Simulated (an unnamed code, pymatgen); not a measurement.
# What does Mg5ZrAlZn look like in a diffractometer?

Space group Amm2 (no. 38), a = 4.9693 Å, b = 6.0530 Å, c = 11.1276 Å.

```csv
site,atom,x,y,z
2b,Zr,1/2,1/2,0.1731
2a,Zn,0,0,0.3288
2b,Al,1/2,0,0.1711
2a,Mg,0,1/2,0.3309
4d,Mg,0,0.2518,0.0846
4e,Mg,1/2,0.7542,0.4196
```

A made-up structure: cell and coordinates come from a PBE relaxation of a made-up starting structure.

Predict the lines for neutrons of λ = 1.1545 Å, 0° to 30° (all lines), with no thermal factor.

| 2θ (°) | d (Å) | I | hkl |
| --- | --- | --- | --- |
| 11.910 | 5.5638 | 0.1 | 002 |
| 12.465 | 5.3172 | 2.4 | 011 |
| 13.342 | 4.9693 | 0.0 | 100 |
| 17.921 | 3.7062 | 0.0 | 102 |
| 18.297 | 3.6306 | 2.6 | 111 |
| 21.033 | 3.1626 | 1.1 | 013 |
| 21.991 | 3.0265 | 0.0 | 020 |
| 23.952 | 2.7819 | 9.3 | 004 |
| 24.990 | 2.6681 | 1.2 | 113 |
| 25.081 | 2.6586 | 24.9 | 022 |
| 25.809 | 2.5848 | 0.0 | 120 |
| 26.868 | 2.4846 | 39.0 | 200 |
| 27.514 | 2.4274 | 59.9 | 104 |
| 28.511 | 2.3442 | 100.0 | 122 |
| 29.481 | 2.2687 | 0.0 | 202 |
| 29.718 | 2.2510 | 0.9 | 211 |

The strongest lines are 122 at 28.51°, 104 at 27.51° and 200 at 26.87°. Calculated with pymatgen: kinematic powder neutron diffraction, constant wavelength, bound coherent scattering lengths of natural elements, Lorentz factor 1/(sin² θ cos θ), nuclear scattering alone.

Intensity goes as |F|² × multiplicity × Lorentz factor, with F = Σ b exp(−B s²) × Σ exp 2πi(hx + ky + lz) over the elements, s = sin θ/λ (b in fm):

| hkl | s (Å⁻¹) | Zr: b·T × phase sum | Zn: b·T × phase sum | Al: b·T × phase sum | Mg: b·T × phase sum | abs F | m | L | I |
| --- | --- | --- | --- | --- | --- | --- | --- | --- | --- |
| 122 | 0.213 | 7.16 × (1.14-1.65i) | 5.68 × (-1.10-1.67i) | 3.45 × (1.09-1.67i) | 5.38 × (-0.87-8.58i) | 73.2 | 8 | 17.0 | 100.0 |
| 011 | 0.094 | 7.16 × (-0.93-1.77i) | 5.68 × (-0.95+1.76i) | 3.45 × (0.95+1.76i) | 5.38 × (0.84-1.72i) | 7.2 | 4 | 85.4 | 2.4 |
| 120 | 0.193 | 7.16 × (-2.00) | 5.68 × (2.00) | 3.45 × (-2.00) | 5.38 × (2.00) | 0.9 | 4 | 20.6 | 0.0 |

For 122, |F| is 85 % of what all atoms in phase would give; for 120 it is 1 %.

Run times and hardware (Mg5ZrAlZn), all on 4 threads of Arm Neoverse V2, shared host:

| program | run | level | atoms | k-mesh | cutoff | wall time |
| --- | --- | --- | --- | --- | --- | --- |
| pymatgen | neutron powder pattern | – | – | – | – | 1.2 s |
| unnamed code | cell relaxation | PBE | 8 | 6×5×5 | 420 eV | 24 s |

[Logs are printed without paths, hosts, clocks, repeated set-up lines and the standing remarks that a program may print on its own settings, such as how far it seeks lower states.]

[A formula made up here can match a known compound.]
